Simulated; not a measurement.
**A ladder of settings on Zr2CO2 MXene, 4 layers (80 atoms)**

One fixed geometry of Zr2CO2 MXene, 4 layers (80 atoms) is solved on a ladder of settings. A setting counts as converged where the r.m.s. difference of forces stays under 1 % of the r.m.s. force.

Calculated with an electronic-structure code; Kohn-Sham DFT, PBE+D3(BJ), PAW (set soft_2), plane waves.

## 1. Set-up

The cell holds 80 atoms: 16 C, 32 Zr and 32 O. Its edges and angles: a = 6.752 Å, b = 6.752 Å, c = 40.780 Å, α = 90.0°, β = 90.0°, γ = 120.0°. It derives from Zr2CO2 (Zr2CO2 MXene). 4 layers of Zr2CO2 MXene (a = 3.31 Å), 2 x 2 cells, biaxial strain +2 %, every second layer slid by 0.000 of a1 + 2 a2; facing planes 2.84, 2.72, 2.82 Å apart; 14 Å of vacuum. Regions: layer 1, 20 atoms (4 C, 8 Zr and 8 O); layer 2, 20 atoms (4 C, 8 Zr and 8 O); layer 3, 20 atoms (4 C, 8 Zr and 8 O); layer 4, 20 atoms (4 C, 8 Zr and 8 O). Vacuum lies along c.

Limits known from the start: The cell is under 6 Å thick along two periodic directions, so every atom has periodic images of itself close by, which move with it.

## 2. Plane-wave single point

This run is the reference for what follows, at a cutoff of 420 eV.

File input.yaml:

```yaml
crystal:
  lattice:
    - [6.7524, 0.0, 0.0]
    - [-3.3762, 5.84775, 0.0]
    - [0.0, 0.0, 40.78]
  atoms:
    - { symbol: C, position: [0.00404, 0.00017, 0.22835] }
    - { symbol: Zr, position: [0.16704, 0.33497, 0.26193] }
    - { symbol: Zr, position: [0.33202, 0.1635, 0.19448] }
    - { symbol: O, position: [0.33551, 0.16654, 0.28419] }
    - { symbol: O, position: [0.16881, 0.33586, 0.17151] }
    - { symbol: C, position: [0.00351, 0.50165, 0.2282] }
    - { symbol: Zr, position: [0.16715, 0.83519, 0.26144] }
    - { symbol: Zr, position: [0.33121, 0.66489, 0.19415] }
    - { symbol: O, position: [0.33593, 0.66698, 0.28433] }
    - { symbol: O, position: [0.16337, 0.83428, 0.17136] }
    - { symbol: C, position: [0.49751, 0.99558, 0.2283] }
    - { symbol: Zr, position: [0.6677, 0.33459, 0.26154] }
    - { symbol: Zr, position: [0.83174, 0.16714, 0.19407] }
    - { symbol: O, position: [0.83438, 0.1682, 0.28441] }
    - { symbol: O, position: [0.66602, 0.33446, 0.17153] }
    - { symbol: C, position: [0.49717, 0.49893, 0.22794] }
    - { symbol: Zr, position: [0.66697, 0.83423, 0.26152] }
    - { symbol: Zr, position: [0.83586, 0.66864, 0.19466] }
    - { symbol: O, position: [0.83563, 0.66683, 0.28463] }
    - { symbol: O, position: [0.66606, 0.83417, 0.17211] }
    - { symbol: C, position: [0.99932, 0.00106, 0.41044] }
    - { symbol: Zr, position: [0.16655, 0.33209, 0.44427] }
    - { symbol: Zr, position: [0.33832, 0.16875, 0.37657] }
    - { symbol: O, position: [0.3311, 0.16528, 0.46665] }
    - { symbol: O, position: [0.16821, 0.33432, 0.35418] }
    - { symbol: C, position: [0.00245, 0.50316, 0.41034] }
    - { symbol: Zr, position: [0.1682, 0.83495, 0.44432] }
    - { symbol: Zr, position: [0.33239, 0.6667, 0.37668] }
    - { symbol: O, position: [0.33379, 0.66827, 0.4668] }
    - { symbol: O, position: [0.16543, 0.83149, 0.35355] }
    - { symbol: C, position: [0.5011, 0.00124, 0.41046] }
    - { symbol: Zr, position: [0.66522, 0.33117, 0.44395] }
    - { symbol: Zr, position: [0.83564, 0.16572, 0.37638] }
    - { symbol: O, position: [0.83473, 0.16965, 0.46664] }
    - { symbol: O, position: [0.66523, 0.33266, 0.35389] }
    - { symbol: C, position: [0.49965, 0.50014, 0.4104] }
    - { symbol: Zr, position: [0.66684, 0.83411, 0.44408] }
    - { symbol: Zr, position: [0.83301, 0.66771, 0.37694] }
    - { symbol: O, position: [0.83546, 0.66831, 0.46707] }
    - { symbol: O, position: [0.66487, 0.82846, 0.35393] }
    - { symbol: C, position: [0.99981, 0.00213, 0.59003] }
    - { symbol: Zr, position: [0.16633, 0.33536, 0.62304] }
    - { symbol: Zr, position: [0.33231, 0.16612, 0.55683] }
    - { symbol: O, position: [0.3352, 0.16705, 0.64627] }
    - { symbol: O, position: [0.16737, 0.33307, 0.53344] }
    - { symbol: C, position: [0.99978, 0.5004, 0.58992] }
    - { symbol: Zr, position: [0.16479, 0.8338, 0.62335] }
    - { symbol: Zr, position: [0.33586, 0.66663, 0.55621] }
    - { symbol: O, position: [0.33681, 0.66889, 0.64645] }
    - { symbol: O, position: [0.16558, 0.83403, 0.53344] }
    - { symbol: C, position: [0.50258, 0.00105, 0.58997] }
    - { symbol: Zr, position: [0.66503, 0.33369, 0.62305] }
    - { symbol: Zr, position: [0.83208, 0.16468, 0.5566] }
    - { symbol: O, position: [0.83558, 0.16935, 0.64616] }
    - { symbol: O, position: [0.66712, 0.33436, 0.53345] }
    - { symbol: C, position: [0.50152, 0.50295, 0.5899] }
    - { symbol: Zr, position: [0.66344, 0.82998, 0.62355] }
    - { symbol: Zr, position: [0.83071, 0.66557, 0.5564] }
    - { symbol: O, position: [0.83484, 0.66636, 0.64631] }
    - { symbol: O, position: [0.66822, 0.83158, 0.53343] }
    - { symbol: C, position: [0.00078, 0.00289, 0.77226] }
    - { symbol: Zr, position: [0.16546, 0.33206, 0.80531] }
    - { symbol: Zr, position: [0.33608, 0.17063, 0.73857] }
    - { symbol: O, position: [0.33357, 0.16522, 0.82844] }
    - { symbol: O, position: [0.16499, 0.33403, 0.71563] }
    - { symbol: C, position: [0.00056, 0.49811, 0.77171] }
    - { symbol: Zr, position: [0.16658, 0.83207, 0.80581] }
    - { symbol: Zr, position: [0.33358, 0.66752, 0.73901] }
    - { symbol: O, position: [0.3368, 0.66827, 0.82777] }
    - { symbol: O, position: [0.16578, 0.83007, 0.71549] }
    - { symbol: C, position: [0.50117, 0.00191, 0.77208] }
    - { symbol: Zr, position: [0.66608, 0.3362, 0.80525] }
    - { symbol: Zr, position: [0.8319, 0.16617, 0.73818] }
    - { symbol: O, position: [0.83219, 0.16602, 0.82803] }
    - { symbol: O, position: [0.66543, 0.33157, 0.71491] }
    - { symbol: C, position: [0.50245, 0.49967, 0.77168] }
    - { symbol: Zr, position: [0.66781, 0.83435, 0.80599] }
    - { symbol: Zr, position: [0.83633, 0.66926, 0.73823] }
    - { symbol: O, position: [0.83647, 0.66944, 0.82837] }
    - { symbol: O, position: [0.66664, 0.83308, 0.71548] }
kpoints:
  mp_grid: { grid: [2, 2, 1] }
hamiltonian:
  xc: pbe
  dispersion: d3bj
scf:
  occupations: { method: fermi_dirac, width: 0.025 }
output:
  forces: true
  populations: true
  dos:
    method: { smearing: { sigma: 0.08 } }
    de: 0.1
    projected:
      site_lists:
        C: [C]
        O: [O]
        Zr: [Zr]
        layer_1: [0, 1, 2, 3, 4, 5, 6, 7, 8, 9, 10, 11, 12, 13, 14, 15, 16, 17, 18, 19]
        layer_2: [20, 21, 22, 23, 24, 25, 26, 27, 28, 29, 30, 31, 32, 33, 34, 35, 36, 37, 38, 39]
        layer_3: [40, 41, 42, 43, 44, 45, 46, 47, 48, 49, 50, 51, 52, 53, 54, 55, 56, 57, 58, 59]
        layer_4: [60, 61, 62, 63, 64, 65, 66, 67, 68, 69, 70, 71, 72, 73, 74, 75, 76, 77, 78, 79]
  eigenvalues: true
  bader: true
  write_density: true
  write_potential: true
  volumetric_format: npy
  elf: true
```

Started as:

```sh
$ dft run input.yaml --threads 4 --pin off --max-ram 8192MiB --backend cpu --events-out ev --progress --plain --runs-dir out
```

Numbers of over 12 decimals in the logs are rounded to 6 here.

What it wrote:

```text
Engine: dft, aarch64-unknown-linux-gnu
Pseudopotentials: kind: paw
Pseudopotential: C, paw, valence charge 4, recommended cutoff 420 eV (normal), C.paw
Pseudopotential: Zr, paw, valence charge 12, recommended cutoff 420 eV (normal), Zr.paw
Pseudopotential: O, paw, valence charge 6, recommended cutoff 420 eV (normal), O.paw
[... 5 lines on functional and potentials left out ...]
Crystal: 80 atoms, lattice volume = 1610.253 Å³
Basis set: ecut = 420 eV, 31517 PW (Γ), exchange–correlation on 96×96×576 points (8 copies of the dense FFT grid, shifted against one another)
Bands: 400, of which v1, the nominal top of the filled ones, is band 320 counted from 1 (319 counted from 0)
Symmetry: 1 space group operations
Space group: P1 (ITA 1), of the structure as read, at distance tolerance 1.2e-4 Å
k-points: 4
[... 7 lines on functional and potentials left out ...]
Initial density: superposition of atomic densities (neutral atoms: chi_scale 0, normalization atom), corrected by the library's trained network
Initial wavefunctions: pseudopotential atomic-orbital guess
Functional: x = pbe(κ = 0.804, μ = 0.219515), c = pbe(β = 0.066725)
SCF iter   1: F=—  HF=-156171.400615 eV  |F-HF|=—  |Δ(HF+E_count)|=         —  Δρ=5.54e-3  dr2=8.17e-1  ethr=1.77e-3  ⟨swp⟩=5.5  Hψ=6051  notcnv=0  defer=145
preconditioner: auto → Resta (q_TF=auto, 2.339 Å⁻¹)  ε∞=4.9  [insulator: Δε(μ)=0.978 eV  Ē_g=9.208 eV  σ=0.025 eV  W_gap=1.00  n_scr=384 (ndim 8)  ℏωp=18.1 eV  f_vac=0.313  D(μ)=0.00/eV (n_scr^D=0)  ε∞_Penn≈4.9  vacuum switching on, ρ_ref=6.1e-3 e/Å³]
SCF iter   2: F=—  HF=-156171.269942 eV  |F-HF|=—  |Δ(HF+E_count)|=   1.31e-1  Δρ=2.14e-3  dr2=6.51e-2  ethr=1.28e-4  ⟨swp⟩=2.0  Hψ=2520  notcnv=0  defer=280
SCF iter   3: F=—  HF=-156171.263182 eV  |F-HF|=—  |Δ(HF+E_count)|=   6.76e-3  Δρ=1.10e-3  dr2=2.26e-2  ethr=1.02e-5  ⟨swp⟩=2.0  Hψ=1960  notcnv=0  defer=280
SCF iter   4: F=—  HF=-156171.264066 eV  |F-HF|=—  |Δ(HF+E_count)|=   8.84e-4  Δρ=7.23e-4  dr2=1.21e-2  ethr=3.53e-6  ⟨swp⟩=2.5  Hψ=2347  notcnv=0  defer=280
SCF iter   5: F=—  HF=-156171.262430 eV  |F-HF|=—  |Δ(HF+E_count)|=   1.64e-3  Δρ=1.68e-4  dr2=4.95e-4  ethr=1.89e-6  ⟨swp⟩=2.0  Hψ=2073  notcnv=0  defer=280
SCF iter   6: F=—  HF=-156171.262532 eV  |F-HF|=—  |Δ(HF+E_count)|=   1.01e-4  Δρ=1.37e-4  dr2=4.83e-4  ethr=7.74e-8  ⟨swp⟩=3.0  Hψ=2380  notcnv=0  defer=280
SCF iter   7: F=—  HF=-156171.262487 eV  |F-HF|=—  |Δ(HF+E_count)|=   4.47e-5  Δρ=4.30e-5  dr2=3.98e-5  ethr=7.55e-8  ⟨swp⟩=2.0  Hψ=2060  notcnv=0  defer=280
SCF iter   8: F=—  HF=-156171.262585 eV  |F-HF|=—  |Δ(HF+E_count)|=   9.82e-5  Δρ=1.41e-5  dr2=5.53e-6  ethr=6.22e-9  ⟨swp⟩=2.2  Hψ=2042  notcnv=0  defer=279
SCF iter   9: F=—  HF=-156171.262586 eV  |F-HF|=—  |Δ(HF+E_count)|=   5.07e-7  Δρ=1.11e-5  dr2=2.37e-6  ethr=8.64e-10  ⟨swp⟩=2.2  Hψ=2085  notcnv=0  defer=279
SCF iter  10: F=—  HF=-156171.262585 eV  |F-HF|=—  |Δ(HF+E_count)|=   4.12e-7  Δρ=3.64e-6  dr2=2.84e-7  ethr=3.71e-10  ⟨swp⟩=2.5  Hψ=2074  notcnv=0  defer=279
SCF iter  11: F=—  HF=-156171.262585 eV  |F-HF|=—  |Δ(HF+E_count)|=   1.19e-8  Δρ=2.38e-6  dr2=1.32e-7  ethr=1.56e-11  ⟨swp⟩=21.2  Hψ=13882  notcnv=0
SCF iter  12: F=-156171.262585 eV  HF=-156171.262585 eV  |F-HF|=6.14e-9  |Δ(HF+E_count)|=   1.67e-8  Δρ=7.81e-7  dr2=1.58e-8  ethr=1.56e-11  ⟨swp⟩=9.2  Hψ=10207  notcnv=0
SCF 1 converged in 12 iterations: F = -156171.262585 eV  dr2 = 1.58e-8
  greatest PAW one-centre occupation: 0.995 electrons in one spin orbital (limit 2), on the Zr atom at site 76 (counted from 0), in its partial waves of l = 0
WARN: The output density's exchange-correlation potential varies sharply where the density is thin. Do not read a vacuum level from v_tot or v_xc, or from such a field of the output density. On a cell that repeats whose density bears no net charge and no dipole along the vacuum's axis use v_es (v_loc + v_h of the components); [...]
SCF converged after 12 iterations
Free energy (F): -156171.262585 eV
Harris-Foulkes:  -156171.262585 eV  (|F-HF|=6.14e-9)
Internal energy: -156171.262585 eV  (E = F + TS)
E sigma→0 (E₀):  -156171.262585 eV
Entropy (-TS):   -0.000000 eV (-0.000 meV/atom)
Fermi energy:    6.414270 eV
--- Per-component energies (eV) ---
  E_band       = -6791.649807
  E_kinetic    = 17629.870431
  E_local      = -553646.018183  (includes V_loc(G=0)·N_el)
  E_nonlocal   = 4402.931473
  E_hartree    = 269339.276978
  E_xc         = -8330.031379
  E_vxc        = -10107.604329  (∫ρ·V_xc dr)
  E_paw        = -101119.030896  (= ΣΔE_a)
  E_vpaw       = -3749.442251  (= ΣTr[D̂ρ^β])
  E_aug_tail   = 0.078217  (compensation charges beyond the density's cutoff)
  E_ewald      = 215571.007846
  E_disp       = -19.347072  (pairwise vdW)
  E_smearing   = -0.000000  (= −TS)
  E_closure    = -0.000000  (closes the sum)
  Σ components = -156171.262585   (vs F -156171.262585, Δ=0.00e0)
--- Forces (eV/Å), atoms counted from 1 ---
  atom   1  C     -0.22908681    -0.05117405    -0.20054193
  atom   2  Zr     0.16242229     0.02944335     0.74305682
  atom   3  Zr    -0.11463592     0.36680337    -0.59615242
  atom   4  O     -0.04832030     0.09912792    -0.47413329
  atom   5  O     -0.12820040    -0.22721161     0.58825343
  atom   6  C     -0.23441742    -0.14777641    -0.19762481
  atom   7  Zr     0.08610300    -0.07212583     1.05372453
  atom   8  Zr     0.19116132    -0.04794596    -0.43849745
  atom   9  O     -0.02026900    -0.00792034    -0.50784198
  atom  10  O      0.16235029    -0.06139563     0.56777140
  atom  11  C      0.11849890     0.37504728    -0.27295519
  atom  12  Zr    -0.08575546     0.04074047     0.95389835
  atom  13  Zr     0.06506937     0.03487304    -0.54170900
  atom  14  O     -0.02602582    -0.05009255    -0.59532137
[...]
atom  79  O     -0.08029987    -0.13227103    -0.53612257
  atom  80  O      0.06726326    -0.00302341     0.71348675
  max |Σ_I F_I| component: 6.14e-5 eV/Å
--- Band table (eV) ---
  k-point 0: bands = ["-42.9231", "-42.9015", "-42.8910", "-42.8740", [... 384 levels ...], "10.0504", "10.0574", "10.0652", "10.0692", "10.0768", "10.0870", "10.0936", "10.1011", "10.1135", "10.1261", "10.1301", "10.1519"]
[...]
--- Löwdin populations: 80 sites ---
  site symbol       q [e]
     0      C      4.9263
     1     Zr     10.7990
     2     Zr     10.8016
[...]
79      O      6.6526
  spilling = 0.004104 (of n_electrons = 640.000000)
--- Bader charges: 80 sites ---
  site symbol  charge [e]  shift [e]
     0      C     -2.0058     0.0013
     1     Zr      2.2816     0.0006
     2     Zr      2.2689     0.0006
[...]
79      O     -1.2697     0.0000
  estimated error of the sums over rays = 6.5e-4 e
```

The job ended after 4.7 min (4 threads of Arm Neoverse V2, shared host; peak memory 6.6 GiB; 18 min of CPU time).

In the SCF lines HF is the Harris–Foulkes energy and dr2 the Hartree energy of the density residual, in eV; the loop may stop once dr2 is under the threshold and the program's other checks hold. Hψ counts applications of the Hamiltonian.

The program notes that it cut back its work space to fit the memory limit and the exchange-correlation potential is rough where the density is thin.

Read from the output:

| Quantity | Value |
| --- | --- |
| free energy | -156171.2626 eV |
| free energy per atom | -1952.1408 eV/atom |
| SCF cycles | 12 |
| r.m.s. force component | 0.4174 eV/Å |
| longest force | 1.348 eV/Å |
| Fermi energy | 6.414 eV |
| gap (highest filled to lowest empty level) | 0.7453 eV |
| potential in mid-vacuum, over the Fermi level | 5.035 eV |
| potential 4.5 Å over the upper face | 5.018 eV |
| potential 4.5 Å under the lower face | 5.054 eV |
| spilling of the projection | 0.004104 |

The r.m.s. force component of 0.42 eV/Å sets the scale for the differences below.

## 3. Dispersion D4

One dispersion term is swapped for another; the reference holds D3(BJ). Such a term doesn't depend on the density, so the levels stay.

This step: Kohn-Sham DFT, PBE+D4, PAW (set soft_2), plane waves.

input.yaml, as its differences from that of step 2:

```diff
@@ -11,3 +11,3 @@
   xc: pbe
-  dispersion: d3bj
+  dispersion: d4
 scf:
@@ -16,5 +16,5 @@
   forces: true
-  populations: true
+  populations: intrinsic
   dos:
-    method: { smearing: { sigma: 0.08 } }
+    method: { smearing: { sigma: 0.1 } }
     de: 0.1
@@ -30,6 +30 @@
   eigenvalues: true
-  bader: true
-  write_density: true
-  write_potential: true
-  volumetric_format: npy
-  elf: true
```

What it wrote:

```text
[...]
Crystal: 80 atoms, lattice volume = 1610.253 Å³
Basis set: ecut = 420 eV, 31517 PW (Γ), exchange–correlation on 96×96×576 points (8 copies of the dense FFT grid, shifted against one another)
Bands: 400, of which v1, the nominal top of the filled ones, is band 320 counted from 1 (319 counted from 0)
Symmetry: 1 space group operations
[...]
k-points: 4
[...]
SCF iter   1: F=—  HF=-156165.963254 eV  |F-HF|=—  |Δ(HF+E_count)|=         —  Δρ=5.54e-3  dr2=8.17e-1  ethr=1.77e-3  ⟨swp⟩=5.5  Hψ=6051  notcnv=0  defer=145
[...]
SCF iter  11: F=—  HF=-156165.825224 eV  |F-HF|=—  |Δ(HF+E_count)|=   1.19e-8  Δρ=2.38e-6  dr2=1.32e-7  ethr=1.56e-11  ⟨swp⟩=15.2  Hψ=7775  notcnv=0
SCF iter  12: F=-156165.825224 eV  HF=-156165.825224 eV  |F-HF|=6.11e-9  |Δ(HF+E_count)|=   1.69e-8  Δρ=7.79e-7  dr2=1.58e-8  ethr=1.56e-11  ⟨swp⟩=4.0  Hψ=3952  notcnv=0
SCF 1 converged in 12 iterations: F = -156165.825224 eV  dr2 = 1.58e-8
[...]
SCF converged after 12 iterations
Free energy (F): -156165.825224 eV
[...]
Internal energy: -156165.825224 eV  (E = F + TS)
E sigma→0 (E₀):  -156165.825224 eV
Entropy (-TS):   -0.000000 eV (-0.000 meV/atom)
Fermi energy:    6.414271 eV
[...]
Σ components = -156165.825224   (vs F -156165.825224, Δ=0.00e0)
--- Forces (eV/Å), atoms counted from 1 ---
  atom   1  C     -0.22725135    -0.05308026    -0.20124836
  atom   2  Zr     0.16213123     0.03040000     0.75051916
  atom   3  Zr    -0.11602316     0.36686793    -0.65681035
  atom   4  O     -0.04857358     0.09888900    -0.51592417
[...]
atom  80  O      0.06789886    -0.00185536     0.75550191
  max |Σ_I F_I| component: 2.27e-5 eV/Å
--- Band table (eV) ---
[...]
--- intrinsic populations: 80 sites ---
  site symbol       q [e]
     0      C      4.9783
     1     Zr     10.8146
     2     Zr     10.8178
[...]
79      O      6.6931
  spilling = 0.000000 (of n_electrons = 640.000000)
```

The job ended after 2.1 min (4 threads; peak memory 6.6 GiB; 8 min of CPU time).

Forces differ from the reference by 20 meV/Å r.m.s., 4.7 % of their size.

## 4. Functional BLYP+D3(BJ)

BLYP pairs Becke exchange with LYP correlation, a common choice for molecules and liquids; it tends to underbind solids. Besides, the parameters of the dispersion term change with the functional.

This step: Kohn-Sham DFT, BLYP+D3(BJ), PAW (set soft_2), plane waves.

input.yaml, as its differences from that of step 3:

```diff
@@ -10,4 +10,4 @@
 hamiltonian:
-  xc: pbe
-  dispersion: d4
+  xc: blyp
+  dispersion: d3bj
 scf:
@@ -16,3 +16,3 @@
   forces: true
-  populations: intrinsic
+  populations: true
   dos:
```

What it wrote:

```text
[...]
Crystal: 80 atoms, lattice volume = 1610.253 Å³
Basis set: ecut = 420 eV, 31517 PW (Γ), exchange–correlation on 96×96×576 points (8 copies of the dense FFT grid, shifted against one another)
Bands: 400, of which v1, the nominal top of the filled ones, is band 320 counted from 1 (319 counted from 0)
Symmetry: 1 space group operations
[...]
k-points: 4
[...]
SCF iter   1: F=—  HF=-156687.864544 eV  |F-HF|=—  |Δ(HF+E_count)|=         —  Δρ=2.07e-2  dr2=7.27e0  ethr=1.77e-3  ⟨swp⟩=5.0  Hψ=6003  notcnv=0  defer=148
[...]
SCF iter  11: F=—  HF=-156686.188362 eV  |F-HF|=—  |Δ(HF+E_count)|=   9.53e-8  Δρ=2.80e-6  dr2=2.07e-7  ethr=1.20e-10  ⟨swp⟩=3.0  Hψ=2208  notcnv=0  defer=284
SCF iter  12: F=-156686.188362 eV  HF=-156686.188362 eV  |F-HF|=1.49e-8  |Δ(HF+E_count)|=   1.20e-8  Δρ=1.37e-6  dr2=4.38e-8  ethr=1.56e-11  ⟨swp⟩=12.8  Hψ=7930  notcnv=0
SCF 1 converged in 12 iterations: F = -156686.188362 eV  dr2 = 4.38e-8
[...]
SCF converged after 12 iterations
Free energy (F): -156686.188362 eV
[...]
Internal energy: -156686.188362 eV  (E = F + TS)
E sigma→0 (E₀):  -156686.188362 eV
Entropy (-TS):   -0.000000 eV (-0.000 meV/atom)
Fermi energy:    6.740189 eV
[...]
Σ components = -156686.188362   (vs F -156686.188362, Δ=0.00e0)
--- Forces (eV/Å), atoms counted from 1 ---
  atom   1  C     -0.23836950    -0.05265050    -0.20267612
  atom   2  Zr     0.16619869     0.02806289     1.00518053
  atom   3  Zr    -0.11759080     0.38096763    -0.71301019
  atom   4  O     -0.05120344     0.10328991    -0.32708347
[...]
atom  80  O      0.06519667    -0.00608456     0.57197186
  max |Σ_I F_I| component: 4.97e-5 eV/Å
--- Band table (eV) ---
[...]
--- Löwdin populations: 80 sites ---
  site symbol       q [e]
     0      C      4.9575
     1     Zr     10.7728
     2     Zr     10.7763
[...]
79      O      6.6695
  spilling = 0.003782 (of n_electrons = 640.000000)
```

Wall time 2 min (4 threads); peak memory 6.5 GiB; 7.9 min of CPU time.

Forces differ from the reference by 97 meV/Å r.m.s., 23 % of their size; the gap by +0.058 eV.

(Part 1 of 2 ends here.)

[Logs are printed without paths, hosts, clocks, repeated set-up lines and the standing remarks that a program may print on its own settings, such as how far it seeks lower states.]

[Hosts, paths, dates, database ids (printed as entryN), source tags and the programs' standing remarks are cut or masked in the printed files.]
